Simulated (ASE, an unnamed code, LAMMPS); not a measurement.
# 60-degree dislocation dipole in a C-Si solid solution (shuffle set) (144 atoms): geometry optimisation

How does 60-degree dislocation dipole in a C-Si solid solution (shuffle set) (144 atoms) relax, and what do bonds, charges and levels look like afterwards?

Calculated with the unnamed code; Kohn-Sham DFT, PBE, PAW (set soft_2), plane waves.

## Step 1: The structure

The cell holds 144 atoms: 112 C and 32 Si. Cell: a = 29.266 Å, b = 13.868 Å, c = 2.816 Å, α = 92.9°, β = 90.0°, γ = 85.0°. It derives from C and Si. Diamond-structure C lattice (a = 3.9826 Å, the value set for the mixture), x, y, z along [11-2], [111], [1-10], 6 x 2 x 1 period; two opposite 60-degree dislocations along z, half a cell apart on one glide plane, laid by the isotropic elastic field summed over images, cell tilted by half the Burgers vector; 32 of 144 C sites given to Si at random (lattice constant by Vegard's rule between C and Si); minimised with a classical potential.

Before any run, some limits are plain. The cell is under 6 Å thick along one periodic direction, so every atom has periodic images of itself close by, which move with it and show among its neighbours and in g(r). The host structure and its lattice constant were typed by rule, without a check against the phase diagram.

## Step 2: How the cell was made

A minimisation with a classical potential prepares the built cell.

This step: classical potential: Tersoff form (Erhart and Albe, Phys. Rev. B 71, 035211 (2005)) (LAMMPS stable Jul 2025 - Update 4).

File in.lammps:

```
units metal
atom_style atomic
boundary p p p
atom_modify map array
read_data structure.data
pair_style tersoff
pair_coeff * * SiC_Erhart-Albe.tersoff C Si
thermo_style custom step temp pe press lx ly lz fmax
thermo 200
min_style cg
minimize 0 1e-4 3000 30000
write_data relaxed.data nocoeff
```

Command:

```
$ lmp -in in.lammps -log log.lammps -screen none -nocite
```

Numbers of over 12 decimals in the logs are rounded to 6 here.

Log:

```text
LAMMPS (22 Jul 2025 - Update 4)
  144 atoms
   Step          Temp          PotEng         Press            Lx             Ly             Lz            Fmax     
         0   0             -693.24578      1243591.7      29.266014      13.814082      2.8124641      40.9984      
       200   0             -884.9083       364097.07      29.266014      13.814082      2.8124641      0.15060569   
       400   0             -884.91219      364174.48      29.266014      13.814082      2.8124641      5.7835887e-05
       411   0             -884.91219      364174.55      29.266014      13.814082      2.8124641      2.2682164e-05
411 steps with 144 atoms
Minimization stats:
  Stopping criterion = force tolerance
  Energy initial, next-to-last, final = 
     -693.245780874641  -884.912189359848  -884.912189359942
  Force two-norm initial, final = 145.14006 8.8834952e-05
  Force max component initial, final = 40.9984 2.2682164e-05
  Iterations, force evaluations = 411 1342
```

## Step 3: Single point at the start

The forces at the start show how far the geometry lies from a minimum of this functional.

File input.yaml:

```yaml
crystal:
  lattice:
    - [29.26601, 0.0, 0.0]
    - [1.2194, 13.81408, 0.0]
    - [0.0, -0.14352, 2.81246]
  atoms:
    - { symbol: C, position: [0.90437, 0.02191, 0.62721] }
    - { symbol: C, position: [0.90912, 0.13161, 0.63702] }
    - { symbol: C, position: [0.95543, 0.17706, 0.6287] }
    - { symbol: C, position: [0.95847, 0.29155, 0.634] }
    - { symbol: C, position: [0.81162, 0.99757, 0.11167] }
    - { symbol: Si, position: [0.81365, 0.12623, 0.14638] }
    - { symbol: Si, position: [0.87638, 0.18852, 0.15041] }
    - { symbol: C, position: [0.86807, 0.32892, 0.16456] }
    - { symbol: Si, position: [0.92829, 0.35959, 0.14428] }
    - { symbol: C, position: [0.92619, 0.48944, 0.15137] }
    - { symbol: C, position: [0.74169, 0.02329, 0.59946] }
    - { symbol: C, position: [0.73558, 0.13615, 0.63321] }
    - { symbol: C, position: [0.7802, 0.17816, 0.65679] }
    - { symbol: Si, position: [0.79291, 0.31099, 0.69044] }
    - { symbol: C, position: [0.84775, 0.37026, 0.66846] }
    - { symbol: C, position: [0.84163, 0.48192, 0.68174] }
    - { symbol: C, position: [0.89813, 0.5158, 0.66478] }
    - { symbol: C, position: [0.89469, 0.62432, 0.662] }
    - { symbol: C, position: [0.95397, 0.65855, 0.65316] }
    - { symbol: C, position: [0.96187, 0.77124, 0.65212] }
    - { symbol: Si, position: [0.66477, 0.04534, 0.06124] }
    - { symbol: C, position: [0.63217, 0.17673, 0.11384] }
    - { symbol: Si, position: [0.69795, 0.19306, 0.14694] }
    - { symbol: C, position: [0.68313, 0.3332, 0.18303] }
    - { symbol: Si, position: [0.74266, 0.37433, 0.20895] }
    - { symbol: C, position: [0.76005, 0.50153, 0.22389] }
    - { symbol: C, position: [0.81219, 0.52127, 0.19864] }
    - { symbol: C, position: [0.81027, 0.63403, 0.20045] }
    - { symbol: C, position: [0.86659, 0.65129, 0.18509] }
    - { symbol: Si, position: [0.87862, 0.78227, 0.18616] }
    - { symbol: C, position: [0.93982, 0.81185, 0.15373] }
    - { symbol: Si, position: [0.93335, 0.94974, 0.11644] }
    [... 106 atom lines left out ...]
    - { symbol: C, position: [0.03078, 0.65116, 0.14863] }
    - { symbol: C, position: [0.0391, 0.76098, 0.14237] }
    - { symbol: C, position: [0.09503, 0.80105, 0.16186] }
    - { symbol: C, position: [0.11802, 0.90609, 0.15536] }
    - { symbol: C, position: [0.01405, 0.79181, 0.65118] }
    - { symbol: Si, position: [0.02201, 0.92566, 0.6143] }
kpoints:
  mp_grid: { grid: [1, 1, 5] }
hamiltonian:
  xc: pbe
scf:
  occupations: { method: gaussian, width: 0.025 }
output:
  forces: true
```

Command:

```
$ dft run input.yaml --threads 4 --pin off --max-ram 8192MiB --backend cpu --events-out ev --progress --plain --runs-dir out
```

Log:

```text
Engine: dft, aarch64-unknown-linux-gnu
Pseudopotentials: kind: paw
Pseudopotential: C, paw, valence charge 4, recommended cutoff 420 eV (normal), C.paw
Pseudopotential: Si, paw, valence charge 4, recommended cutoff 420 eV (normal), Si.paw
Functional definition: PBE
  parameter kappa = 0.804
  parameter beta = 0.066725
  exchange = pbe_x(kappa = kappa, mu = beta*pi^2/3)
  correlation = pbe_c(beta = beta)
Crystal: 144 atoms, lattice volume = 1137.030 Å³
Basis set: ecut = 420 eV, 22287 PW (Γ), exchange–correlation on 400×192×40 points (8 copies of the dense FFT grid, shifted against one another)
Bands: 432, of which v1, the nominal top of the filled ones, is band 288 counted from 1 (287 counted from 0)
Symmetry: 1 space group operations
Space group: P1 (ITA 1), of the structure as read, at distance tolerance 1.0e-4 Å
k-points: 3 of 5 (time reversal used)
Non-local potential: C, projectors of the file, l = 0: 2, l = 1: 2, l = 2: 1
Non-local potential: Si, projectors of the file, l = 0: 2, l = 1: 2, l = 2: 2
PAW form: soft (Blöchl's): semilocal exchange-correlation on the pseudo side does not see the compensation charge
PAW one-centre angular grid: C, 110 points (default); XC on 64 Gauss nodes
PAW one-centre angular grid: Si, 110 points (default); XC on 64 Gauss nodes
Initial density: superposition of atomic densities (neutral atoms: chi_scale 0, normalization atom), corrected by the library's trained network
Initial wavefunctions: pseudopotential atomic-orbital guess
Functional: x = pbe(κ = 0.804, μ = 0.219515), c = pbe(β = 0.066725)
SCF iter   1: F=—  HF=-48345.576974 eV  |F-HF|=—  |Δ(HF+E_count)|=         —  Δρ=1.36e-2  dr2=1.32e1  ethr=1.77e-3  ⟨swp⟩=6.0  Hψ=5552  notcnv=0  defer=316
preconditioner: auto → Kerker (q_TF=auto, 2.436 Å⁻¹)  [metal: Δε(μ)=0.009 eV  Ē_g=13.213 eV  σ=0.025 eV  W_gap=0.21  n_scr=252 (ndim 8)  ℏωp=26.4 eV  f_vac=0.000  D(μ)=41.69/eV (n_scr^D=314)]
SCF iter   2: F=—  HF=-48344.927591 eV  |F-HF|=—  |Δ(HF+E_count)|=   6.49e-1  Δρ=7.55e-3  dr2=5.01e0  ethr=1.77e-3  ⟨swp⟩=1.0  Hψ=1491  notcnv=0  defer=328
SCF iter   3: F=—  HF=-48344.587882 eV  |F-HF|=—  |Δ(HF+E_count)|=   3.40e-1  Δρ=5.30e-3  dr2=7.01e0  ethr=8.70e-4  ⟨swp⟩=2.3  Hψ=899  notcnv=0  defer=348
SCF iter   4: F=—  HF=-48344.520711 eV  |F-HF|=—  |Δ(HF+E_count)|=   6.72e-2  Δρ=7.25e-3  dr2=3.26e0  ethr=8.70e-4  ⟨swp⟩=1.3  Hψ=1492  notcnv=0  defer=414
SCF iter   5: F=—  HF=-48344.527317 eV  |F-HF|=—  |Δ(HF+E_count)|=   6.61e-3  Δρ=4.79e-3  dr2=1.19e0  ethr=5.65e-4  ⟨swp⟩=2.0  Hψ=888  notcnv=0  defer=414
SCF iter   6: F=—  HF=-48344.480139 eV  |F-HF|=—  |Δ(HF+E_count)|=   4.72e-2  Δρ=3.79e-3  dr2=9.62e-1  ethr=2.06e-4  ⟨swp⟩=1.0  Hψ=1282  notcnv=0  defer=416
SCF iter   7: F=—  HF=-48344.447320 eV  |F-HF|=—  |Δ(HF+E_count)|=   3.28e-2  Δρ=2.99e-3  dr2=1.25e0  ethr=1.67e-4  ⟨swp⟩=1.0  Hψ=878  notcnv=0  defer=416
SCF iter   8: F=—  HF=-48344.430524 eV  |F-HF|=—  |Δ(HF+E_count)|=   1.68e-2  Δρ=2.30e-3  dr2=1.53e0  ethr=1.67e-4  ⟨swp⟩=1.7  Hψ=880  notcnv=0  defer=416
SCF iter   9: F=—  HF=-48344.424680 eV  |F-HF|=—  |Δ(HF+E_count)|=   5.84e-3  Δρ=8.84e-4  dr2=9.31e-2  ethr=1.67e-4  ⟨swp⟩=1.0  Hψ=878  notcnv=0  defer=416
SCF iter  10: F=—  HF=-48344.424669 eV  |F-HF|=—  |Δ(HF+E_count)|=   1.18e-5  Δρ=1.61e-3  dr2=4.74e-1  ethr=1.62e-5  ⟨swp⟩=2.0  Hψ=881  notcnv=0  defer=417
[...]
SCF iter  14: F=—  HF=-48344.421744 eV  |F-HF|=—  |Δ(HF+E_count)|=   1.42e-4  Δρ=2.61e-4  dr2=9.29e-3  ethr=2.43e-6  ⟨swp⟩=1.0  Hψ=878  notcnv=0  defer=417
SCF iter  15: F=—  HF=-48344.421659 eV  |F-HF|=—  |Δ(HF+E_count)|=   8.44e-5  Δρ=6.93e-5  dr2=9.75e-4  ethr=1.61e-6  ⟨swp⟩=1.0  Hψ=878  notcnv=0  defer=417
SCF iter  16: F=—  HF=-48344.421688 eV  |F-HF|=—  |Δ(HF+E_count)|=   2.84e-5  Δρ=4.89e-5  dr2=1.99e-4  ethr=1.69e-7  ⟨swp⟩=1.3  Hψ=1173  notcnv=0  defer=417
SCF iter  17: F=—  HF=-48344.421710 eV  |F-HF|=—  |Δ(HF+E_count)|=   2.23e-5  Δρ=1.92e-5  dr2=8.76e-5  ethr=3.46e-8  ⟨swp⟩=2.0  Hψ=1036  notcnv=0  defer=417
SCF iter  18: F=—  HF=-48344.421820 eV  |F-HF|=—  |Δ(HF+E_count)|=   1.10e-4  Δρ=1.69e-5  dr2=4.94e-5  ethr=1.52e-8  ⟨swp⟩=1.3  Hψ=1031  notcnv=0  defer=418
SCF iter  19: F=—  HF=-48344.421820 eV  |F-HF|=—  |Δ(HF+E_count)|=   5.61e-7  Δρ=4.87e-6  dr2=5.46e-6  ethr=8.57e-9  ⟨swp⟩=1.0  Hψ=878  notcnv=0  defer=418
SCF iter  20: F=—  HF=-48344.421819 eV  |F-HF|=—  |Δ(HF+E_count)|=   2.02e-7  Δρ=4.46e-6  dr2=2.43e-6  ethr=9.47e-10  ⟨swp⟩=2.0  Hψ=1392  notcnv=0  defer=418
SCF iter  21: F=—  HF=-48344.421819 eV  |F-HF|=—  |Δ(HF+E_count)|=   4.71e-8  Δρ=2.05e-6  dr2=1.34e-6  ethr=4.23e-10  ⟨swp⟩=1.0  Hψ=878  notcnv=0  defer=418
SCF iter  22: F=—  HF=-48344.421819 eV  |F-HF|=—  |Δ(HF+E_count)|=   1.85e-8  Δρ=2.23e-6  dr2=3.27e-7  ethr=2.32e-10  ⟨swp⟩=1.0  Hψ=878  notcnv=0  defer=418
SCF iter  23: F=-48344.421819 eV  HF=-48344.421819 eV  |F-HF|=3.93e-8  |Δ(HF+E_count)|=   6.02e-9  Δρ=5.46e-7  dr2=4.08e-8  ethr=1.74e-11  ⟨swp⟩=2.3  Hψ=2857  notcnv=0
SCF 1 converged in 23 iterations: F = -48344.421819 eV  dr2 = 4.08e-8
  greatest PAW one-centre occupation: 0.676 electrons in one spin orbital (limit 2), on the Si atom at site 104 (counted from 0), in its partial waves of l = 0
SCF converged after 23 iterations
Free energy (F): -48344.421819 eV
Harris-Foulkes:  -48344.421819 eV  (|F-HF|=3.93e-8)
Internal energy: -48344.402288 eV  (E = F + TS)
E sigma→0 (E₀):  -48344.412054 eV
Entropy (-TS):   -0.019531 eV (-0.136 meV/atom)
Fermi energy:    12.404843 eV
--- Per-component energies (eV) ---
  E_band       = 2074.222209
  E_kinetic    = 11444.033895
  E_local      = -14835.047906  (includes V_loc(G=0)·N_el)
  E_nonlocal   = 3797.016391
  E_hartree    = 5346.354321
  E_xc         = -7196.020834
  E_vxc        = -8235.279385  (∫ρ·V_xc dr)
  E_paw        = -27496.184336  (= ΣΔE_a)
  E_vpaw       = -789.200814  (= ΣTr[D̂ρ^β])
  E_aug_tail   = 0.001049  (compensation charges beyond the density's cutoff)
  E_ewald      = -19404.554868
  E_smearing   = -0.019531  (= −TS)
  E_closure    = -0.000000  (closes the sum)
  Σ components = -48344.421819   (vs F -48344.421819, Δ=0.00e0)
--- Forces (eV/Å), atoms counted from 1 ---
  atom   1  C     -0.52600830    -2.98629856    -0.25866220
  atom   2  C      0.21336029     1.24757554     0.14260076
  atom   3  C      1.51378177    -0.31309427    -0.09625406
  atom   4  C     -1.82259401     0.37892952     0.03774522
  atom   5  C      2.37724557     0.30054957     0.50693411
  atom   6  Si    -1.55380726    -0.09009498    -0.17958402
  atom   7  Si     1.49754788     1.16272321    -0.13827379
  atom   8  C      2.07986619    -0.54614592    -0.10487090
  atom   9  Si    -0.67034419    -3.33052896     0.12586093
  atom  10  C      0.53681740    -2.46790216    -0.26640619
  atom  11  C     -0.91317008     0.41681492     0.38546532
  atom  12  C     -1.84898429     0.48654126    -0.11971460
  atom  13  C      1.28095405     0.26591047     0.14948470
  atom  14  Si    -0.80591132    -1.93311928    -0.17297273
[...]
atom 143  C     -0.68903400     2.62324219    -0.11371055
  atom 144  Si    -2.12476559    -0.02479747     0.27510649
  max |Σ_I F_I| component: 8.54e-5 eV/Å
```

Wall time 3.6 min (4 threads of Arm Neoverse V1, shared host); peak memory 5.5 GiB.

Numbers from this run:

| Quantity | Value |
| --- | --- |
| free energy | -48344.4218 eV |
| free energy per atom | -335.7252 eV/atom |
| SCF cycles | 23 |
| r.m.s. force component | 1.002 eV/Å |
| longest force | 4.476 eV/Å |
| Fermi energy | 12.4 eV |

The r.m.s. force component of 1.0 eV/Å sets the starting point.

Length of the force by element:

| element | coordination | atoms | mean length of the force (eV/Å) | spread | least | most |
| --- | --- | --- | --- | --- | --- | --- |
| C | all | 112 | 1.38 | 0.832 | 0.0968 | 4.14 |
| Si | all | 32 | 1.92 | 0.87 | 0.565 | 4.48 |

(Continued in part 2 of 3.)

[Logs are printed without paths, hosts, clocks, repeated set-up lines and the standing remarks that a program may print on its own settings, such as how far it seeks lower states.]

[Hosts, paths, dates, database ids (printed as entryN), source tags and the programs' standing remarks are cut or masked in the printed files.]
